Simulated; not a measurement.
Computed results, one entry a study.

```
Simulated STM of 2H-CrSTe, 2 layers, 2H stacking
1.0
     3.26449    0.00000    0.00000
    -1.63225    2.82714    0.00000
     0.00000    0.00000   26.57064
Te Cr S
2 2 2
Direct
  0.33333 0.66667 0.31990
  0.00000 0.00000 0.56196
  0.00000 0.00000 0.38743
  0.33333 0.66667 0.62997
  0.33333 0.66667 0.43783
  0.00000 0.00000 0.68010
# method: plane-wave DFT, r2SCAN-D4, built-in PAW; Tersoff-Hamann images (and 1 further level or step)
# program: unnamed code
# settings of one run: cutoff 500 eV, 24×24×1 k-mesh, Fermi-Dirac occupations, smearing width 0.05 eV, surface 2H-CrSTe, 2 layers, 2H stacking, biases (-1, -1.5, -2.5, 1, 1.5, 2.5) V, heights (3, 5) Å
# cost: 4 runs, 4.3 min in all on 4 threads of AMD EPYC 7R43, shared host (the runs of this entry)
# notes: This run has no spin polarisation, although Cr can carry a moment. The program’s warnings: published levels not confirmed and xc potential rough in thin density. The main runs have no spin polarisation; a magnetic state could lie lower and would change these results. Spin-orbit coupling is left out, which matters for the bands of elements this heavy.
# work function: 5.82 eV
# filled states, sample bias -1 V, setpoint the mean density at 3 Å: corrugation 0.40 Å, highest over S
# filled states, sample bias -1 V, setpoint the mean density at 5 Å: corrugation 0.063 Å, highest over S
# filled states, sample bias -1.5 V, setpoint the mean density at 3 Å: corrugation 0.41 Å, highest over S
# filled states, sample bias -1.5 V, setpoint the mean density at 5 Å: corrugation 0.065 Å, highest over S
# filled states, sample bias -2.5 V, setpoint the mean density at 3 Å: corrugation 0.45 Å, highest over S
# filled states, sample bias -2.5 V, setpoint the mean density at 5 Å: corrugation 0.084 Å, highest over S
# empty states, sample bias +1 V, setpoint the mean density at 3 Å: corrugation 0.24 Å, highest over S
# empty states, sample bias +1 V, setpoint the mean density at 5 Å: corrugation 0.042 Å, highest over S
# empty states, sample bias +1.5 V, setpoint the mean density at 3 Å: corrugation 0.23 Å, highest over S
# empty states, sample bias +1.5 V, setpoint the mean density at 5 Å: corrugation 0.040 Å, highest over S
# empty states, sample bias +2.5 V, setpoint the mean density at 3 Å: corrugation 0.12 Å, highest over S
# empty states, sample bias +2.5 V, setpoint the mean density at 5 Å: corrugation 0.015 Å, highest over S
```

[Logs are printed without paths, hosts, clocks, repeated set-up lines and the standing remarks that a program may print on its own settings, such as how far it seeks lower states.]

[Hosts, paths, dates, database ids (printed as entryN), source tags and the programs' standing remarks are cut or masked in the printed files.]
